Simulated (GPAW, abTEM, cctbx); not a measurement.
# MnI2: the scripts behind a bonding study

Short scripts, each with its output. The structure was built from the CdI2 structure type, with a starting volume within about 10 % of a database entry's, and then relaxed; it need not be the stable form.

### 1. Relax the structure

```text
cell
1.0
     4.318241334    0.000000000    0.000000000
    -2.159120667    3.739706695    0.000000000
     0.000000000    0.000000000    7.014473240
Mn I
1 2
Direct
0.000000000 0.000000000 0.000000000
0.333333333 0.666666667 0.250000000
0.666666667 0.333333333 0.750000000
```

```python
from ase.constraints import FixSymmetry
from ase.filters import FrechetCellFilter
from ase.io import read, write
from ase.optimize import BFGS
from ase.parallel import parprint
from gpaw import GPAW, PW, FermiDirac

atoms = read("start.vasp")
atoms.set_initial_magnetic_moments([4, 0, 0])
atoms.set_constraint(FixSymmetry(atoms))
atoms.calc = GPAW(mode=PW(570), xc="PBE", kpts={"size": (4, 4, 2), "gamma": True},
                 occupations=FermiDirac(0.05), maxiter=120, symmetry={"tolerance": 1e-5}, txt="relax.txt")
BFGS(FrechetCellFilter(atoms), maxstep=0.15).run(fmax=0.03, steps=40)
parprint("cell  %.4f %.4f %.4f  %.2f %.2f %.2f" % tuple(atoms.cell.cellpar()))
parprint("volume %.3f A^3, largest force %.3f eV/A, largest stress %.2f GPa" % (atoms.get_volume(), abs(atoms.get_forces()).max(), 160.218 * abs(atoms.get_stress()).max()))
atoms.set_constraint()
write("relaxed.vasp", atoms, direct=True)
```

```console
$ OMP_NUM_THREADS=1 gpaw python run.py > gpaw.log
```

```text
      Step        Energy          fmax
BFGS:    0      -13.756463        0.729389
BFGS:    1      -13.788668        0.656258
BFGS:    2      -13.898943        0.300127
BFGS:    3      -13.903795        0.125320
BFGS:    4      -13.904235        0.140800
BFGS:    5      -13.906305        0.178256
BFGS:    6      -13.909322        0.191989
BFGS:    7      -13.914600        0.157901
BFGS:    8      -13.918466        0.126385
BFGS:    9      -13.919853        0.093730
BFGS:   10      -13.920407        0.081293
BFGS:   11      -13.921451        0.103692
BFGS:   12      -13.923177        0.112546
BFGS:   13      -13.925579        0.089688
BFGS:   14      -13.927428        0.040863
BFGS:   15      -13.927966        0.012306
cell  4.1842 4.1842 7.6964  90.00 90.00 120.00
volume 116.694 A^3, largest force 0.001 eV/A, largest stress 0.05 GPa
```

Time: 11 min on 1 core of Intel(R) Xeon(R) Processor @ 2.80GHz (Skylake/Cascade Lake) (shared host), peak memory 0.32 GiB.

### 2. Build the all-electron density and subtract free atoms

```text
cell
1.0
     4.184231530    0.000000000    0.000000000
    -2.092115770    3.623650800    0.000000000
     0.000000000    0.000000000    7.696396910
I Mn
2 1
Direct
0.333333330 0.666666670 0.213534230
0.666666670 0.333333330 0.786465770
0.000000000 0.000000000 0.000000000
```

```python
import numpy as np
from ase.io import read
from ase.units import Bohr
from gpaw import GPAW, PW, FermiDirac
from gpaw.calculator import GPAW as OldGPAW
from gpaw.mpi import serial_comm, world
from scipy.special import erfc
from scipy.spatial import cKDTree

atoms = read("cell.vasp")
atoms.set_initial_magnetic_moments([0, 0, 4])
atoms.calc = GPAW(mode=PW(450), xc="PBE", kpts={"size": (5, 5, 3), "gamma": True},
                 occupations=FermiDirac(0.05), maxiter=120, symmetry={"tolerance": 1e-5}, txt="scf.txt")
atoms.get_potential_energy()
rho = atoms.calc.get_all_electron_density(gridrefinement=2)
moments = atoms.get_magnetic_moments() if atoms.calc.get_number_of_spins() == 2 else np.zeros(len(atoms))
total = atoms.get_magnetic_moment() if moments.any() else 0.0
if world.rank == 0:
    free = OldGPAW(mode=PW(450), xc="PBE", txt=None, communicator=serial_comm)
    neutral = atoms.copy()
    neutral.set_initial_magnetic_moments(None)
    free.initialize(neutral)
    free.set_positions(neutral)
    drho = rho - free.get_all_electron_density(gridrefinement=2)
    # GPAW starts from confined atoms: exchange their smooth part for that of the datasets' free atoms
    h = np.stack(np.meshgrid(*[np.fft.fftfreq(n, 1 / n) for n in drho.shape], indexing="ij"), -1)
    gabs = np.linalg.norm(h @ atoms.cell.reciprocal(), axis=-1)
    tails = np.fft.fftn(free.get_pseudo_density(gridrefinement=2))
    g, form, v0 = np.linspace(0, gabs.max(), 1500), {}, 0
    for e in set(atoms.symbols):
        idx = atoms.symbols.search(e)
        d = free.setups[idx[0]].data
        r, w = d.rgd.r_g * Bohr, d.rgd.r_g**2 * d.rgd.dr_g
        j0 = np.sinc(2 * g[:, None] * r)
        smooth = sum(f * p**2 for f, p in zip(d.f_j, d.phit_jg)) + np.sqrt(4 * np.pi) * d.nct_g
        full = sum(f * p**2 for f, p in zip(d.f_j, d.phi_jg)) + np.sqrt(4 * np.pi) * d.nc_g
        phase = sum(np.exp(-2j * np.pi * h @ s) for s in atoms.get_scaled_positions()[idx])
        tails -= np.interp(gabs, g, j0 @ (smooth * w)) * phase * drho.size / atoms.get_volume()
        form[e] = j0 @ (full * w)
        v0 += 2 * np.pi / 3 * 14.3996 * (full * w * r**2).sum() * len(idx)  # V A^3
    tails *= 0.5 * erfc((gabs - 1.8) / 0.25)  # the tails differ at long wavelengths alone
    drho += np.fft.ifftn(tails).real  # crystal minus superposed spherical free atoms
    np.save("drho.npy", drho)
    dv = atoms.get_volume() / drho.size
    print("grid", drho.shape, " electrons %.3f" % (rho.sum() * dv), " moved by bonding %.3f e" % (abs(drho).sum() * dv / 2))
    pts = np.indices(drho.shape).reshape(3, -1).T / drho.shape @ atoms.cell
    shifts = (np.indices((3, 3, 3)).reshape(3, -1).T - 1) @ atoms.cell
    images = (atoms.positions[None] + shifts[:, None]).reshape(-1, 3)
    dist, idx = cKDTree(images).query(pts, k=4)
    out = drho.ravel()[dist[:, 0] > 0.5]
    print("deformation density beyond 0.5 A of the nuclei: max %.3f, min %.3f e/A^3" % (out.max(), out.min()))
    tie = dist < dist[:, :1] + 1e-4
    q = -np.bincount((idx % len(atoms))[tie], (drho.ravel()[:, None] / tie.sum(1, keepdims=True) * tie)[tie], len(atoms)) * dv
    print("atom        x       y       z   Voronoi charge  moment")
    for a, s, c, m in zip(atoms, atoms.get_scaled_positions(), q, moments):
        print("%-2s%-3d %7.4f %7.4f %7.4f %10.3f %10.2f" % (a.symbol, a.index + 1, *s, c, m))
    np.savez("free.npz", g=g, **form)
    print("mean inner potential of superposed free atoms %.3f V" % (v0 / atoms.get_volume()))
    print("total magnetic moment %.3f muB" % total)
```

```console
$ OMP_NUM_THREADS=1 gpaw python run.py > gpaw.log
```

```text
grid (42, 42, 80)  electrons 131.000  moved by bonding 0.483 e
deformation density beyond 0.5 A of the nuclei: max 0.235, min -0.058 e/A^3
atom        x       y       z   Voronoi charge  moment
I 1    0.3333  0.6667  0.2135     -0.073       0.08
I 2    0.6667  0.3333  0.7865     -0.073       0.08
Mn3    0.0000  0.0000  0.0000      0.147       4.28
mean inner potential of superposed free atoms 11.862 V
total magnetic moment 5.000 muB
```

Time: 53 s.

### 3. Fourier-transform the difference

```python
from cctbx import adptbx, crystal, miller, xray
from cctbx.eltbx import tiny_pse
import numpy as np

cs = crystal.symmetry(unit_cell=(4.1842, 4.1842, 7.6964, 90, 90, 120), space_group_symbol='Hall: -P 3 2"')  # P-3m1
atoms = [  # label, site, U (iso, or U11 U22 U33 U12 U13 U23 in A^2), occupancy
    ("I1", (1/3, 2/3, 0.21353), 0.0000, 1),
    ("Mn1", (0, 0, 0), 0.0000, 1),
]
xs = xray.structure(crystal_symmetry=cs)
for label, site, u, occ in atoms:
    u = adptbx.u_cif_as_u_star(cs.unit_cell(), u) if isinstance(u, tuple) else u
    xs.add_scatterer(xray.scatterer(label, site=site, u=u, occupancy=occ))
xs.scattering_type_registry(table="wk1995")
drho = np.load("drho.npy")
T = np.array([[1, 0, 0], [0, 1, 0], [0, 0, 1]])  # conventional axes in terms of the primitive ones
dF = np.fft.ifftn(drho) * 116.69426  # electrons a conventional cell, indexed by primitive hkl
ms = miller.build_set(cs, anomalous_flag=False, d_min=0.9).sort("resolution")
iam = ms.structure_factors_from_scatterers(xs, algorithm="direct").f_calc()
p1 = xs.expand_to_p1()
z = np.array([tiny_pse.table(sc.scattering_type).atomic_number() for sc in p1.scatterers()])
x = np.array(p1.sites_frac())
free = np.load("free.npz")
print("static structure factors of the conventional cell: F in electrons, V (Mott-Bethe) in volts")
print("   h  k  l      d  |F| table  |F| free   |F| DFT   change   |V| free  |V| DFT  change %")
for h, d, table in list(zip(ms.indices(), ms.d_spacings().data(), iam.data()))[:16]:
    df = dF[tuple(np.rint(np.linalg.solve(T, h)).astype(int))]
    phase = np.exp(2j * np.pi * x @ h)
    f = sum(np.interp(1 / d, free["g"], free[sc.scattering_type]) * p for sc, p in zip(p1.scatterers(), phase))
    fz = (z * phase).sum()
    c = 14.3996 * d * d / (np.pi * cs.unit_cell().volume())
    v0, v1 = abs(fz - f) * c, abs(fz - f - df) * c
    print("%4d%3d%3d %7.4f %9.3f %9.3f %9.3f %8.3f %9.3f %8.3f %8s" % (h + (d, abs(table), abs(f), abs(f + df), abs(f + df) - abs(f), v0, v1, "%.1f" % (100 * (v1 / v0 - 1)) if v0 > 0.02 else "-")))
```

```console
$ python run.py
```

```text
static structure factors of the conventional cell: F in electrons, V (Mott-Bethe) in volts
   h  k  l      d  |F| table  |F| free   |F| DFT   change   |V| free  |V| DFT  change %
   0  0  1  7.6964    47.104    47.137    47.173    0.036     4.515    4.432     -1.8
   0  0  2  3.8482    62.995    63.025    63.040    0.015     4.093    4.084     -0.2
   1  0  0  3.6236    25.346    25.371    25.389    0.018     1.356    1.347     -0.7
   1  0  1  3.2784    66.471    66.542    66.618    0.076     4.178    4.146     -0.8
   1  0 -1  3.2784    87.126    87.141    87.270    0.129     6.425    6.371     -0.8
   1  0  2  2.6381    24.987    24.919    24.918   -0.001     1.913    1.913      0.0
   1  0 -2  2.6381    90.917    90.893    90.999    0.105     6.083    6.054     -0.5
   0  0  3  2.5655    34.962    35.077    35.108    0.031     1.858    1.850     -0.4
   1  0  3  2.0938    96.596    96.552    96.549   -0.003     5.688    5.688      0.0
   1  0 -3  2.0938    10.411    10.527    10.412   -0.115     0.308    0.328      6.4
   1  1  0  2.0921    97.638    97.594    97.601    0.007     5.743    5.742     -0.0
   1  1  1  2.0188    35.369    35.284    35.305    0.020     2.208    2.205     -0.1
   0  0  4  1.9241    64.246    64.180    64.150   -0.029     3.683    3.687      0.1
   1  1  2  1.8380    51.705    51.820    51.700   -0.120     2.421    2.437      0.7
   2  0  0  1.8118    21.368    21.466    21.437   -0.028     0.843    0.846      0.4
   2  0 -1  1.7636    55.494    55.594    55.395   -0.199     2.546    2.571      1.0
```

Time: 0.89 s.

### 4. Rock the beam across one reflection

```python
import abtem
import numpy as np
from ase.build import make_supercell
from ase.io import read

abtem.config.set({"dask.lazy": False, "fft": "fftw", "diagnostics.progress_bar": False})
M = [[0, 1, 0], [0, 0, 1], [2, 1, 0]]  # rows: x, y and beam direction in the primitive cell's axes
unit = make_supercell(read("cell.vasp"), M)
unit.set_cell(list(unit.cell.lengths()) + [90, 90, 90], scale_atoms=True)
unit.positions[:, 2] += 0.6039  # keeps atomic planes off the slice boundaries
unit.wrap()
slab = unit * (1, 1, 96)
print(slab.get_chemical_formula(), "| box %.2f x %.2f x %.2f A" % tuple(slab.cell.lengths()))

# change of the potential by bonding, from the DFT deformation density (Poisson's equation term by term)
drho = np.load("drho.npy")
prim = read("cell.vasp")
h = np.stack(np.meshgrid(*[np.fft.fftfreq(n, 1 / n) for n in drho.shape], indexing="ij"), -1).reshape(-1, 3).astype(int)
g2 = ((h @ prim.cell.reciprocal()) ** 2).sum(1)
keep = (g2 > 0) & (g2 < 2.5**2)
shape = (93, 172, 42)
vg = np.zeros(shape, complex)
hm = h[keep] @ np.array(M).T
move = np.exp(-2j * np.pi * hm[:, 2] * (0.6039 / unit.cell[2, 2] - 0.5 / shape[2]))  # the same shift, sampled at mid-points
vg[tuple(hm.T % np.array(shape)[:, None])] = -14.3996 / np.pi * (np.fft.fftn(drho).ravel() / drho.size)[keep] / g2[keep] * move
dV = np.fft.ifftn(vg).real * vg.size
dV = dV.reshape(93, 172, 6, 7).mean(3) * unit.cell[2, 2] / 6  # V A, projected in each slice
dV = np.tile(dV.transpose(2, 0, 1), (96, 1, 1))


def build(atoms):
    p = abtem.Potential(atoms, gpts=(93, 172), slice_thickness=[slab.cell[2, 2] / 576] * 576,
                        parametrization="lobato", projection="infinite", exit_planes=144).build()
    p.array[:] += BONDING * dV
    return p


def potentials():
    yield build(slab)  # atoms at rest


for label, BONDING in (("IAM", 0.0), ("DFT", 1.0)):
    print("=====", label)
    potential = build(slab)
    print("grid", potential.gpts, "slices", potential.num_slices)
    thickness = potential.exit_thicknesses
    h = np.array(M) @ np.linalg.solve(np.array([[1, 0, 0], [0, 1, 0], [0, 0, 1]]), [0, 0, 1])
    ix, iy = round(h[0]) * 1, round(h[1]) * 1
    gxy = h[:2] / unit.cell.lengths()[:2]
    along = gxy / np.hypot(*gxy)
    across = np.array([-along[1], along[0]])
    bragg = 500 * abtem.PlaneWave(energy=100000).wavelength * np.hypot(*gxy)
    print("Bragg angle %.3f mrad; beam tilted 55 mrad off the zone axis across the row" % bragg)
    print("dark-field intensity of 0 0 1 against tilt along the row, in Bragg angles")
    print("  t (A)" + "".join("%8.2f" % s for s in [0.2, 0.4, 0.6, 0.8, 1.0, 1.2, 1.4, 1.6, 1.8, 2.0, 2.2, 2.4, 2.6]))
    rows = []
    row = [(n * ix, n * iy) for n in range(-8, 9)]
    for s in [0.2, 0.4, 0.6, 0.8, 1.0, 1.2, 1.4, 1.6, 1.8, 2.0, 2.2, 2.4, 2.6]:
        tilt = -s * bragg * along + 55 * across
        dp = abtem.PlaneWave(energy=100000, tilt=tuple(tilt)).multislice(potential).diffraction_patterns(max_angle="valid").array
        rows.append(dp[:, dp.shape[1] // 2 + ix, dp.shape[2] // 2 + iy])
        if s == 1.0:
            cx, cy = dp.shape[1] // 2, dp.shape[2] // 2
            share = sum(dp[:, cx + i, cy + j] for i, j in row if abs(i) < cx and abs(j) < cy) / dp.sum(axis=(1, 2))
            total = dp.sum(axis=(1, 2))
    for t, a in list(zip(thickness, np.array(rows).T))[1:]:
        print("%7.1f" % t + "".join("%8.4f" % v for v in a))
    print("at the Bragg tilt, share in the row:", share[1:].round(3).tolist(), "total:", total[1:].round(3).tolist())
```

```console
$ python run.py
```

```text
I384Mn192 | box 4.18 x 7.70 x 695.74 A
===== IAM
grid (93, 172) slices 576
Bragg angle 2.405 mrad; beam tilted 55 mrad off the zone axis across the row
dark-field intensity of 0 0 1 against tilt along the row, in Bragg angles
  t (A)    0.20    0.40    0.60    0.80    1.00    1.20    1.40    1.60    1.80    2.00    2.20    2.40    2.60
  173.9  0.2077  0.2067  0.2065  0.2059  0.2042  0.2025  0.2017  0.2021  0.2041  0.2078  0.2121  0.2153  0.2162
  347.9  0.0506  0.0399  0.0328  0.0290  0.0295  0.0324  0.0403  0.0525  0.0610  0.0568  0.0527  0.0482  0.0467
  521.8  0.0756  0.0703  0.0640  0.0776  0.0967  0.0845  0.0675  0.0707  0.0678  0.0686  0.1190  0.1236  0.0789
  695.7  0.0252  0.0215  0.0114  0.0121  0.0446  0.0170  0.0199  0.0270  0.0524  0.0570  0.0254  0.0514  0.0549
at the Bragg tilt, share in the row: [0.7990000247955322, 0.6840000152587891, 0.656000018119812, 0.5669999718666077] total: [0.9909999966621399, 0.9779999852180481, 0.9649999737739563, 0.9520000219345093]
===== DFT
grid (93, 172) slices 576
Bragg angle 2.405 mrad; beam tilted 55 mrad off the zone axis across the row
dark-field intensity of 0 0 1 against tilt along the row, in Bragg angles
  t (A)    0.20    0.40    0.60    0.80    1.00    1.20    1.40    1.60    1.80    2.00    2.20    2.40    2.60
  173.9  0.2049  0.2040  0.2039  0.2033  0.2016  0.1999  0.1991  0.1994  0.2014  0.2050  0.2092  0.2123  0.2133
  347.9  0.0521  0.0408  0.0331  0.0284  0.0283  0.0314  0.0399  0.0530  0.0622  0.0588  0.0555  0.0512  0.0499
  521.8  0.0818  0.0772  0.0717  0.0862  0.1063  0.0938  0.0760  0.0789  0.0755  0.0731  0.1229  0.1284  0.0820
  695.7  0.0200  0.0160  0.0080  0.0084  0.0374  0.0125  0.0154  0.0204  0.0440  0.0492  0.0187  0.0397  0.0449
at the Bragg tilt, share in the row: [0.7990000247955322, 0.6830000281333923, 0.6539999842643738, 0.5669999718666077] total: [0.9909999966621399, 0.9779999852180481, 0.9639999866485596, 0.9509999752044678]
```

Time: 2.1 min.

[Outputs are excerpts: Python notices, other lines and further rows are left out; steps that failed or that the build refused (PBEsol, TPSS) are not shown.]

[Logs are printed without paths, hosts, clocks, repeated set-up lines and the standing remarks that a program may print on its own settings, such as how far it seeks lower states.]
